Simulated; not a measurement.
# AlFe (Pm-3m): thermal expansion under pressure

How does compression alter the response of AlFe to heat?

Calculated with an electronic-structure code; DFT PBE, scalar-relativistic, plane waves, PAW.

## 1. The starting structure

It takes space group Pm-3m (No. 221, cubic). The conventional cell has a = 2.910 Å, b = 2.910 Å, c = 2.910 Å, α = 90.00°, β = 90.00°, γ = 90.00°. Nearest to Al lie 8 Fe at 2.52 Å. Nearest to Fe lie 8 Al at 2.52 Å. Farther neighbours are not listed.

## 2. Probe on a coarse mesh

A cheap single point shows whether the cell is a metal or an insulator and how far it is from rest; that sets the k-mesh and the occupations of what follows.

The input, input.yaml:

```yaml
crystal:
  lattice:
    - [2.91, 0.0, 0.0]
    - [0.0, 2.91, 0.0]
    - [0.0, 0.0, 2.91]
  atoms:
    - { symbol: Al, position: [0.0, 0.0, 0.0] }
    - { symbol: Fe, position: [0.5, 0.5, 0.5], spin: 4.0 }
kpoints:
  mp_grid: { grid: [6, 6, 6] }
hamiltonian:
  xc: pbe
scf:
  occupations: { method: gaussian, width: 0.1 }
  lower_state_search: "off"
output:
  forces: true
  stress: true
  eigenvalues: true
  populations: true
magnetization:
  spin_polarized: true
```

Launch:

```console
$ dft run input.yaml --threads 8 --pin off --max-ram 16384MiB --backend cpu --events-out ev --progress --plain --runs-dir out
```

Numbers of over 12 decimals in the logs are rounded to 6 here.

The program printed:

```text
Engine: dft, aarch64-unknown-linux-gnu
Pseudopotentials: kind: paw
Pseudopotential: Al, paw, valence charge 3, recommended cutoff 420 eV (normal), Al.paw
Pseudopotential: Fe, paw, valence charge 16, recommended cutoff 420 eV (normal), Fe.paw
Functional definition: PBE
  parameter kappa = 0.804
  parameter beta = 0.066725
  exchange = pbe_x(kappa = kappa, mu = beta*pi^2/3)
  correlation = pbe_c(beta = beta)
Crystal: 2 atoms, lattice volume = 24.642 Å³
Basis set: ecut = 420 eV, 461 PW (Γ), exchange–correlation on 40×40×40 points (8 copies of the dense FFT grid, shifted against one another)
Bands: 16, of which v1, the nominal top of the filled ones, is band 10 counted from 1 (9 counted from 0)
Symmetry: 48 space group operations
Space group: Pm-3m (ITA 221), of the structure as read, at distance tolerance 2.9e-5 Å
Magnetic group: BNS 221.92 (UNI 1594), of the structure as read, at distance tolerance 2.9e-5 Å
k-points: 20 of 216
Non-local potential: Al, projectors of the file, l = 0: 2, l = 1: 2, l = 2: 1
Non-local potential: Fe, projectors of the file, l = 0: 3, l = 1: 2, l = 2: 3, l = 3: 1
PAW form: soft (Blöchl's): semilocal exchange-correlation on the pseudo side does not see the compensation charge
PAW one-centre angular grid: Al, 110 points (default); XC on 64 Gauss nodes
PAW one-centre angular grid: Fe, 590 points (default); XC on 64 Gauss nodes
Initial density: superposition of atomic densities (chi_scale 0.1, normalization cell)
Starting moments: Σ|m| = 4 μB on 1 of 2 sites
Initial wavefunctions: pseudopotential atomic-orbital guess
Functional: x = pbe(κ = 0.804, μ = 0.219515), c = pbe(β = 0.066725)
iter 1 solved again at ethr=1.49e-3 eV; its pass at ethr=3.10e-3 eV (dr2=2.82e-1 eV) is discarded
SCF iter   1: F=—  HF=-5017.938109 eV  |F-HF|=—  |Δ(HF+E_count)|=         —  Δρ=9.72e-2 (↑9.47e-2 ↓9.72e-2)  dr2=2.82e-1  dr2_m=2.03e0  M=2.338 μB ∫|m|=2.633 μB  β_m=0.30  ethr=1.49e-3  ⟨swp⟩=1.0  Hψ=3826  notcnv=0
Mixer restart at iter 1: flushing history
preconditioner: auto → none  [metal: Δε(μ)=0.012 eV  Ē_g=10.427 eV  σ=0.100 eV  W_gap=0.07  n_scr=6 (ndim 8)  ℏωp=24.8 eV  f_vac=0.000  D(μ)=3.31/eV (n_scr^D=56)  sad-step TF]
spin-set hold released at iteration 1 (the charge has settled, or the pull on large starting moments outlasts its swing): the magnetisation degrees of freedom join the quasi-Newton model from the next iteration; the mixer history was flushed
SCF iter   2: F=—  HF=-5018.110666 eV  |F-HF|=—  |Δ(HF+E_count)|=   1.73e-1  Δρ=8.47e-2 (↑8.47e-2 ↓7.98e-2)  dr2=1.98e-1  dr2_m=1.49e0  M=2.126 μB ∫|m|=2.479 μB  β_m=0.40  ethr=1.48e-3  ⟨swp⟩=2.0  Hψ=885  notcnv=0
SCF iter   3: F=—  HF=-5018.673206 eV  |F-HF|=—  |Δ(HF+E_count)|=   5.63e-1  Δρ=7.88e-2 (↑1.46e-2 ↓7.88e-2)  dr2=1.73e0  dr2_m=2.81e-1  M=1.491 μB ∫|m|=1.899 μB  β_m=0.41  ethr=1.04e-3  ⟨swp⟩=2.6  Hψ=1368  notcnv=0  defer=12
SCF iter   4: F=—  HF=-5018.589101 eV  |F-HF|=—  |Δ(HF+E_count)|=   8.41e-2  Δρ=4.58e-2 (↑4.58e-2 ↓8.13e-3)  dr2=2.94e-1  dr2_m=1.50e-1  M=0.824 μB ∫|m|=1.222 μB  β_m=0.49  ethr=1.04e-3  ⟨swp⟩=3.1  Hψ=1500  notcnv=0  defer=50
SCF iter   5: F=—  HF=-5018.594200 eV  |F-HF|=—  |Δ(HF+E_count)|=   5.10e-3  Δρ=1.37e-2 (↑1.37e-2 ↓7.11e-3)  dr2=3.27e-2  dr2_m=1.77e-2  M=0.712 μB ∫|m|=0.968 μB  β_m=0.70  ethr=1.04e-3  ⟨swp⟩=2.1  Hψ=1026  notcnv=0  defer=52
SCF iter   6: F=—  HF=-5018.613464 eV  |F-HF|=—  |Δ(HF+E_count)|=   1.93e-2  Δρ=1.19e-2 (↑1.19e-2 ↓7.93e-3)  dr2=2.31e-3  dr2_m=2.20e-2  M=0.749 μB ∫|m|=0.927 μB  β_m=0.85  ethr=1.72e-4  ⟨swp⟩=2.5  Hψ=1060  notcnv=0  defer=55
SCF iter   7: F=—  HF=-5018.614928 eV  |F-HF|=—  |Δ(HF+E_count)|=   1.46e-3  Δρ=1.08e-2 (↑1.08e-2 ↓9.65e-3)  dr2=6.42e-4  dr2_m=2.28e-2  M=0.698 μB ∫|m|=0.760 μB  β_m=0.74  ethr=1.22e-5  ⟨swp⟩=2.0  Hψ=1133  notcnv=0  defer=55
SCF iter   8: F=—  HF=-5018.620084 eV  |F-HF|=—  |Δ(HF+E_count)|=   5.16e-3  Δρ=5.41e-3 (↑5.41e-3 ↓5.34e-3)  dr2=1.91e-4  dr2_m=6.34e-3  M=0.726 μB ∫|m|=0.806 μB  β_m=0.87  ethr=3.38e-6  ⟨swp⟩=2.1  Hψ=920  notcnv=0  defer=56
SCF iter   9: F=—  HF=-5018.621688 eV  |F-HF|=—  |Δ(HF+E_count)|=   1.60e-3  Δρ=1.14e-3 (↑7.16e-4 ↓1.14e-3)  dr2=7.55e-5  dr2_m=1.87e-4  M=0.742 μB ∫|m|=0.838 μB  β_m=0.94  ethr=1.01e-6  ⟨swp⟩=2.0  Hψ=860  notcnv=0  defer=56
SCF iter  10: F=—  HF=-5018.621724 eV  |F-HF|=—  |Δ(HF+E_count)|=   3.56e-5  Δρ=2.72e-4 (↑2.72e-4 ↓2.00e-4)  dr2=6.59e-7  dr2_m=1.24e-5  M=0.744 μB ∫|m|=0.843 μB  β_m=0.97  ethr=3.97e-7  ⟨swp⟩=1.4  Hψ=712  notcnv=0  defer=56
SCF iter  11: F=—  HF=-5018.621745 eV  |F-HF|=—  |Δ(HF+E_count)|=   2.14e-5  Δρ=8.20e-5 (↑5.95e-5 ↓8.20e-5)  dr2=2.25e-7  dr2_m=1.08e-6  M=0.744 μB ∫|m|=0.841 μB  β_m=0.98  ethr=3.47e-9  ⟨swp⟩=2.3  Hψ=951  notcnv=0  defer=56
iter 12 did not close the SCF: its close was put off for a magnetic moment that had not settled (scf_convergence_deferred on its scf_iter line)
SCF iter  12: F=-5018.621746 eV  HF=-5018.621746 eV  |F-HF|=1.39e-10  |Δ(HF+E_count)|=   3.80e-7  Δρ=1.34e-5 (↑1.34e-5 ↓4.61e-6)  dr2=1.13e-8  dr2_m=1.79e-8  M=0.744 μB ∫|m|=0.841 μB  β_m=0.99  ethr=5.26e-10  ⟨swp⟩=7.6  Hψ=2546  notcnv=0
SCF iter  13: F=-5018.621746 eV  HF=-5018.621746 eV  |F-HF|=1.24e-9  |Δ(HF+E_count)|=   1.18e-8  Δρ=3.84e-6 (↑1.66e-6 ↓3.84e-6)  dr2=2.01e-9  dr2_m=1.57e-9  M=0.744 μB ∫|m|=0.841 μB  ethr=5.95e-11  ⟨swp⟩=1.9  Hψ=1728  notcnv=0
SCF 1 converged in 13 iterations: F = -5018.621746 eV  dr2 = 2.01e-9
  greatest PAW one-centre occupation: 1.001 electrons in one spin orbital (limit 2), on the Fe atom at site 1 (counted from 0), in its partial waves of l = 1
SCF converged after 13 iterations
Magnetization: 0.7439 μB (9.8720 up, 9.1280 down)
Absolute magnetization: 0.8410 μB (∫|ρ↑−ρ↓|, with the PAW one-centre terms)
Spin contamination: 0.0091 ħ² per cell (⟨S²⟩ above its minimum at these occupations)
Per-site moments (μB) at R_I (Å): [(-0.026069, 1.039555), (0.772291, 1.039555)]
Free energy (F): -5018.621746 eV
Harris-Foulkes:  -5018.621746 eV  (|F-HF|=1.24e-9)
Internal energy: -5018.612375 eV  (E = F + TS)
E sigma→0 (E₀):  -5018.617060 eV
Entropy (-TS):   -0.009370 eV (-4.685 meV/atom)
Fermi energy:    13.444273 eV
--- Per-component energies (eV) ---
  E_band       = -258.544268
  E_kinetic    = 379.792209
  E_local      = -2783.603217  (includes V_loc(G=0)·N_el)
  E_nonlocal   = 226.656708
  E_hartree    = 1202.055858
  E_xc         = -159.278676
  E_vxc        = -182.951429  (∫ρ·V_xc dr)
  E_paw        = -1833.474938  (= ΣΔE_a)
  E_vpaw       = -302.554108  (= ΣTr[D̂ρ^β])
  E_aug_tail   = 0.000782  (compensation charges beyond the density's cutoff)
  E_ewald      = -2050.761102
  E_smearing   = -0.009370  (= −TS)
  E_closure    = -0.000000  (closes the sum)
  Σ components = -5018.621746   (vs F -5018.621746, Δ=0.00e0)
--- Forces (eV/Å), atoms counted from 1 ---
  atom   1  Al    -0.00000000    -0.00000000    -0.00000000
  atom   2  Fe     0.00000000     0.00000000    -0.00000000
  max |Σ_I F_I| component: 2.51e-29 eV/Å
--- Stress (GPa, compression-positive) ---
       -5.960009      -0.000000       0.000000
        0.000000      -5.960009       0.000000
        0.000000       0.000000      -5.960009
  P = ⅓ Tr σ = -5.9600 GPa (-59.600 kbar)
--- Band table (eV; the first three rows and the last of 40) ---
  k-point 0 ↑: bands = [... 6 lower, 11.0797, 13.0056, 13.0056, 13.0056, 19.5705, 19.5705, 19.5705, 22.5699, ... 2 higher]
  k-point 1 ↑: bands = [... 6 lower, 11.2178, 12.7469, 12.7469, 13.0338, 16.8748, 20.2672, 20.2672, 22.4572, ... 2 higher]
  k-point 2 ↑: bands = [... 6 lower, 11.5135, 12.3048, 12.3048, 13.0909, 14.6906, 22.0440, 22.0440, 22.1829, ... 2 higher]
  k-point 19 ↓: bands = [... 6 lower, 10.3974, 14.4116, 14.4116, 16.4159, 16.4159, 16.4159, 17.2955, 19.5847, ... 2 higher]
--- Löwdin populations: 2 sites ---
  site symbol       q [e]    m [muB]
     0     Al      3.1650    -0.0508
     1     Fe     15.6714     0.7969
  spilling = 0.008613 (of n_electrons = 19.000000)
```

Wall time 0.97 s (8 threads of Arm Neoverse V2, shared host); peak memory 0.27 GiB.

Numbers from this step:

| Property | Result |
| --- | --- |
| magnetization | 0.7439 μB |
| absolute magnetization | 0.8410 μB |
| site moments | -0.02607, 0.7723 μB |
| pressure | -5.960 GPa |
| volume per atom | 12.32 Å³/atom |
| gap on the k-mesh | 0 eV |

Site moment by atom:

| atom | site moment (μB) |
| --- | --- |
| Al1 | -0.026 |
| Fe2 | 0.772 |

The start is under -6.0 GPa at this level and looks like a metal on this mesh.

## 3. Finding the static equilibrium

Phonons are second derivatives about a minimum, so cell and atoms are relaxed first, inside the symmetry of the start.

input.yaml, the sections that differ from step 2:

```yaml
crystal:
  lattice:
    - [2.91, 0.0, 0.0]
    - [0.0, 2.91, 0.0]
    - [0.0, 0.0, 2.91]
  atoms:
    - { symbol: Al, position: [0.0, 0.0, 0.0] }
    - { symbol: Fe, position: [0.5, 0.5, 0.5], spin: 0.85 }
kpoints:
  mp_grid: { grid: [14, 14, 14] }
relax:
  adjacent_minimum: "off"
  f_tol: 0.005
  max_steps: 80
  cell: { stress_tol: 0.05 }
# hamiltonian, scf, output, magnetization: as in step 2
```

The program printed:

```text
[...]
Crystal: 2 atoms, lattice volume = 24.642 Å³
Basis set: ecut = 420 eV, 461 PW (Γ), exchange–correlation on 40×40×40 points (8 copies of the dense FFT grid, shifted against one another)
Bands: 14, of which v1, the nominal top of the filled ones, is band 10 counted from 1 (9 counted from 0)
Symmetry: 48 space group operations
[...]
k-points: 120 of 2744
[...]
Starting moments: Σ|m| = 0.85 μB on 1 of 2 sites
[...]
SCF iter   1: F=—  HF=-5018.867784 eV  |F-HF|=—  |Δ(HF+E_count)|=         —  Δρ=2.72e-2 (↑2.72e-2 ↓2.43e-2)  dr2=7.59e-1  dr2_m=1.07e-2  M=0.707 μB ∫|m|=0.781 μB  β_m=0.30  ethr=3.10e-3  ⟨swp⟩=4.1  Hψ=15489  notcnv=0
[...]
SCF iter   7: F=—  HF=-5018.607874 eV  |F-HF|=—  |Δ(HF+E_count)|=   5.08e-4  Δρ=2.01e-4 (↑1.37e-4 ↓2.01e-4)  dr2=3.97e-6  dr2_m=4.86e-6  M=0.700 μB ∫|m|=0.817 μB  β_m=0.30  ethr=1.92e-8  ⟨swp⟩=2.0  Hψ=5735  notcnv=0  defer=30
[...]
spin-set hold released at iteration 7 (site moments contracting): the magnetisation degrees of freedom join the quasi-Newton model from the next iteration; the mixer history was flushed
SCF iter   8: F=—  HF=-5018.608225 eV  |F-HF|=—  |Δ(HF+E_count)|=   3.51e-4  Δρ=2.84e-4 (↑1.31e-4 ↓2.84e-4)  dr2=2.80e-6  dr2_m=9.37e-6  M=0.699 μB ∫|m|=0.816 μB  β_m=0.65  ethr=1.92e-8  ⟨swp⟩=2.0  Hψ=5629  notcnv=0  defer=30
[...]
SCF iter  14: F=-5018.608738 eV  HF=-5018.608738 eV  |F-HF|=3.83e-10  |Δ(HF+E_count)|=   1.21e-8  Δρ=1.07e-6 (↑1.07e-6 ↓6.08e-7)  dr2=3.53e-10  dr2_m=2.58e-11  M=0.696 μB ∫|m|=0.810 μB  ethr=1.89e-10  ⟨swp⟩=2.0  Hψ=10088  notcnv=0
SCF 1 converged in 14 iterations: F = -5018.608738 eV  dr2 = 3.53e-10
[...]
relax step   1: F+E_penalty+E_count = -5018.60873796 eV  Δ(F+E_penalty+E_count) = +0.000e0 eV  max|allowed force component| = 2.985e-29 eV/Å  Δτ_max = 0.0000 Å  P = -6.019 GPa  Ω = 24.642 Å³  (14 SCF iters, dr2 threshold 1.00e-7 eV, accepted)
Crystal: 2 atoms, lattice volume = 24.030 Å³
[...]
Starting moments: Σ|m| = 0.85 μB on 1 of 2 sites; this step starts from the density that it was given
[...]
SCF iter   7: F=-5018.624573 eV  HF=-5018.624573 eV  |F-HF|=1.25e-7  |Δ(HF+E_count)|=   7.71e-8  Δρ=1.54e-5 (↑1.54e-5 ↓1.15e-5)  dr2=1.24e-7  dr2_m=1.24e-9  M=0.678 μB ∫|m|=0.782 μB  ethr=1.05e-9  ⟨swp⟩=2.6  Hψ=10455  notcnv=0
SCF 2 converged in 7 iterations: F = -5018.624573 eV  dr2 = 1.24e-7
relax step   2: F+E_penalty+E_count = -5018.62457314 eV  Δ(F+E_penalty+E_count) = -1.584e-2 eV  max|allowed force component| = 3.246e-30 eV/Å  Δτ_max = 0.0000 Å  P = -2.034 GPa  Ω = 24.030 Å³  energy of the carried Pulay correction = +2.769e-4 eV  (7 SCF iters, dr2 threshold 2.00e-7 eV, accepted)
Crystal: 2 atoms, lattice volume = 23.729 Å³
[...]
SCF iter   7: F=-5018.626515 eV  HF=-5018.626515 eV  |F-HF|=1.45e-8  |Δ(HF+E_count)|=   2.81e-8  Δρ=5.34e-6 (↑5.34e-6 ↓4.03e-6)  dr2=1.41e-8  dr2_m=1.44e-10  M=0.671 μB ∫|m|=0.770 μB  ethr=6.43e-10  ⟨swp⟩=2.1  Hψ=10182  notcnv=0
SCF 3 converged in 7 iterations: F = -5018.626515 eV  dr2 = 1.41e-8
relax step   3: F+E_penalty+E_count = -5018.62651524 eV  Δ(F+E_penalty+E_count) = -1.942e-3 eV  max|allowed force component| = 1.735e-29 eV/Å  Δτ_max = 0.0000 Å  P = +0.137 GPa  Ω = 23.729 Å³  energy of the carried Pulay correction = +4.156e-4 eV  (7 SCF iters, dr2 threshold 2.00e-7 eV, accepted)
[...]
relax step   4: F+E_penalty+E_count = -5018.62651466 eV  Δ(F+E_penalty+E_count) = +5.731e-7 eV  max|allowed force component| = 2.130e-29 eV/Å  Δτ_max = 0.0000 Å  P = +0.001 GPa  Ω = 23.747 Å³  energy of the carried Pulay correction = +4.071e-4 eV  (5 SCF iters, dr2 threshold 4.66e-8 eV, accepted)
[...]
SCF iter   6: F=-5018.626172 eV  HF=-5018.626172 eV  |F-HF|=3.64e-12  |Δ(HF+E_count)|=   1.63e-9  Δρ=1.67e-7 (↑1.67e-7 ↓6.71e-8)  dr2=5.38e-12  dr2_m=1.95e-12  M=0.671 μB ∫|m|=0.770 μB  ethr=1.00e-12  ⟨swp⟩=3.1  Hψ=13943  notcnv=0
SCF 5 converged in 6 iterations: F = -5018.626172 eV  dr2 = 5.38e-12
relax step   5: F+E_penalty+E_count = -5018.62617191 eV  Δ(F+E_penalty+E_count) = +3.428e-4 eV  max|allowed force component| = 5.469e-29 eV/Å  Δτ_max = 0.0000 Å  P = -0.015 GPa  Ω = 23.747 Å³  stress off target by 1.48e-2 GPa  SCF on the basis re-selected at this cell (its energy is not comparable with the rows above)  (6 SCF iters)
basis re-selected at this cell: Δ(F+E_penalty+E_count) = +3.428e-4 eV, ΔP = -0.016 GPa vs the last step (what re-selecting the basis moved, of the pressure what is left beyond the Pulay correction that the steps carried, after the strain that the cell walked since its last selection, with what the two solves' SCF thresholds leave and, on support functions, any second-order correction that the steps lacked; it is no m [...]
SCF converged after 6 iterations
Magnetization: 0.6710 μB (9.8355 up, 9.1645 down)
Absolute magnetization: 0.7705 μB (∫|ρ↑−ρ↓|, with the PAW one-centre terms)
[...]
Per-site moments (μB) at R_I (Å): [(-0.026458, 1.026815), (0.703357, 1.026815)]
Free energy (F): -5018.626172 eV
[...]
Internal energy: -5018.615088 eV  (E = F + TS)
E sigma→0 (E₀):  -5018.620630 eV
Entropy (-TS):   -0.011084 eV (-5.542 meV/atom)
Fermi energy:    14.073943 eV
[...]
--- Stress (GPa, compression-positive) ---
       -0.014828      -0.000000      -0.000000
       -0.000000      -0.014828       0.000000
       -0.000000       0.000000      -0.014828
  P = ⅓ Tr σ = -0.0148 GPa (-0.148 kbar)
--- Band table (eV; the first three rows and the last of 240) ---
  k-point 0 ↑: bands = [... 6 lower, 11.5635, 13.7028, 13.7028, 13.7028, 20.3924, 20.3924, 20.3924, 23.3604]
  k-point 1 ↑: bands = [... 6 lower, 11.5920, 13.6452, 13.6452, 13.7088, 19.5565, 20.5309, 20.5309, 23.3343]
  k-point 2 ↑: bands = [... 6 lower, 11.6731, 13.4917, 13.4917, 13.7256, 18.1142, 20.9282, 20.9282, 23.2576]
  k-point 119 ↓: bands = [... 6 lower, 10.8408, 15.1029, 15.1029, 17.0580, 17.0580, 17.0580, 18.2427, 20.4085]
--- Relaxed structure (4 steps of the walk, 4 accepted, 1 SCFs on fresh bases) ---
  F+E_penalty+E_count = -5018.62617191 eV   max|allowed force component| = 5.469e-29 eV/Å   (the final SCF, on the basis selected at the relaxed cell)
  cell:  # Å, volume = 23.7473 Å³
    - [2.874338, 0, 0]
    - [0, 2.874338, 0.0]
    - [0, 0.0, 2.874338]
  atoms:
    - { symbol: Al, position: [0, 0, 0] }
    - { symbol: Fe, position: [0.500000, 0.500000, 0.500000] }
--- Löwdin populations: 2 sites ---
  site symbol       q [e]    m [muB]
     0     Al      3.1456    -0.0601
     1     Fe     15.6964     0.7313
  spilling = 0.008316 (of n_electrons = 19.000000)
```

Wall time 3.9 s (8 threads); peak memory 0.38 GiB.

Step by step:

| step | energy less that of the first step (eV) | largest force component (eV/Å) | pressure (GPa) | volume (Å³) |
| --- | --- | --- | --- | --- |
| 1 | 0.0000 | 0.0000 | -6.02 | 24.64 |
| 2 | -0.0158 | 0.0000 | -2.03 | 24.03 |
| 3 | -0.0178 | 0.0000 | 0.14 | 23.73 |
| 4 | -0.0178 | 0.0000 | 0.00 | 23.75 |
| 5* | -0.0174 | 0.0000 | -0.01 | 23.75 |

Relaxation steps marked * repeat the geometry before them on a plane-wave basis chosen anew for their cell, so energy and pressure can jump there.

The run keeps the 48 symmetry operations that it works with, so distortions that break them were not tested.

| conventional cell, symmetrised | before | after | change |
| --- | --- | --- | --- |
| a (Å) | 2.910 | 2.874 | -1.2 % |
| b (Å) | 2.910 | 2.874 | -1.2 % |
| c (Å) | 2.910 | 2.874 | -1.2 % |
| volume (Å³/atom) | 12.32 | 11.87 | -3.6 % |

The relaxed structure:

```xyz
2
Lattice="2.8743 0.0000 0.0000 0.0000 2.8743 0.0000 0.0000 0.0000 2.8743" Properties=species:S:1:pos:R:3 pbc="T T T"
Al    0.0000    0.0000    0.0000
Fe    1.4372    1.4372    1.4372
```

Numbers from this step:

```
magnetization          : 0.6710 μB
absolute magnetization : 0.7705 μB
site moments           : -0.02646, 0.7034 μB
pressure               : -0.01483 GPa
volume per atom        : 11.87 Å³/atom
```

Site moment by atom:

| atom | site moment (μB) |
| --- | --- |
| Al1 | -0.026 |
| Fe2 | 0.703 |

The relaxation ends with a pressure of -0.01 GPa.

## 4. Other settings for the ground state

One run with other settings shows how much the ground state depends on them.

This step: DFT PBE, scalar-relativistic, plane waves, PAW; settings changed.

input.yaml, the sections that differ from step 3:

```yaml
crystal:
  lattice:
    - [2.8743379547, 0.0, 0.0]
    - [0.0, 2.8743379547, 0.0]
    - [0.0, 0.0, 2.8743379547]
  atoms:
    - { symbol: Al, position: [0.0, 0.0, 0.0] }
    - { symbol: Fe, position: [0.5, 0.5, 0.5], spin: 0.85 }
scf:
  occupations: { method: fermi_dirac, width: 0.01 }
  lower_state_search: "off"
output:
  forces: true
  eigenvalues: true
  stress: true
# kpoints, hamiltonian, magnetization: as in step 3
# relax: removed
```

The program printed:

```text
[...]
Crystal: 2 atoms, lattice volume = 23.747 Å³
Basis set: ecut = 420 eV, 461 PW (Γ), exchange–correlation on 40×40×40 points (8 copies of the dense FFT grid, shifted against one another)
Bands: 14, of which v1, the nominal top of the filled ones, is band 10 counted from 1 (9 counted from 0)
Symmetry: 48 space group operations
[...]
k-points: 120 of 2744
[...]
Starting moments: Σ|m| = 0.85 μB on 1 of 2 sites
[...]
SCF iter   1: F=—  HF=-5018.872787 eV  |F-HF|=—  |Δ(HF+E_count)|=         —  Δρ=2.72e-2 (↑2.72e-2 ↓2.37e-2)  dr2=6.29e-1  dr2_m=1.52e-2  M=0.689 μB ∫|m|=0.756 μB  β_m=0.30  ethr=3.10e-3  ⟨swp⟩=4.6  Hψ=15773  notcnv=0
[...]
SCF iter  16: F=-5018.621284 eV  HF=-5018.621284 eV  |F-HF|=1.30e-9  |Δ(HF+E_count)|=   3.98e-8  Δρ=4.27e-6 (↑4.27e-6 ↓1.36e-6)  dr2=2.11e-9  dr2_m=1.57e-9  M=0.653 μB ∫|m|=0.751 μB  ethr=3.68e-10  ⟨swp⟩=2.0  Hψ=10617  notcnv=0
SCF 1 converged in 16 iterations: F = -5018.621284 eV  dr2 = 2.11e-9
[...]
SCF converged after 16 iterations
Magnetization: 0.6528 μB (9.8264 up, 9.1736 down)
Absolute magnetization: 0.7511 μB (∫|ρ↑−ρ↓|, with the PAW one-centre terms)
[...]
Per-site moments (μB) at R_I (Å): [(-0.026057, 1.026815), (0.685240, 1.026815)]
Free energy (F): -5018.621284 eV
[...]
Internal energy: -5018.620633 eV  (E = F + TS)
E sigma→0 (E₀):  -5018.620959 eV
Entropy (-TS):   -0.000650 eV (-0.325 meV/atom)
Fermi energy:    14.063000 eV
[...]
--- Stress (GPa, compression-positive) ---
       -0.122416       0.000000       0.000000
       -0.000000      -0.122416       0.000000
       -0.000000       0.000000      -0.122416
  P = ⅓ Tr σ = -0.1224 GPa (-1.224 kbar)
--- Band table (eV; the first three rows and the last of 240) ---
  k-point 0 ↑: bands = [... 6 lower, 11.5714, 13.7133, 13.7133, 13.7133, 20.3932, 20.3932, 20.3932, 23.3626]
  k-point 1 ↑: bands = [... 6 lower, 11.5999, 13.6557, 13.6557, 13.7193, 19.5580, 20.5318, 20.5318, 23.3363]
  k-point 2 ↑: bands = [... 6 lower, 11.6812, 13.5019, 13.5019, 13.7362, 18.1169, 20.9292, 20.9292, 23.2593]
  k-point 119 ↓: bands = [... 6 lower, 10.8373, 15.0953, 15.0953, 17.0567, 17.0567, 17.0567, 18.2431, 20.4049]
```

Run time: 1.6 s. Hardware: 8 threads; peak memory 0.35 GiB.

This step gave:

```
magnetization          : 0.6528 μB
absolute magnetization : 0.7511 μB
site moments           : -0.02606, 0.6852 μB
pressure               : -0.1224 GPa
```

The cell carries a net spin moment of 0.65 μB and an absolute one of 0.75 μB.

[end of part 1 of 4]

[Logs are printed without paths, hosts, clocks, repeated set-up lines and the standing remarks that a program may print on its own settings, such as how far it seeks lower states.]

[Hosts, paths, dates, database ids (printed as entryN), source tags and the programs' standing remarks are cut or masked in the printed files.]

[A step with changed settings may run another functional than the one named; its input shows which.]
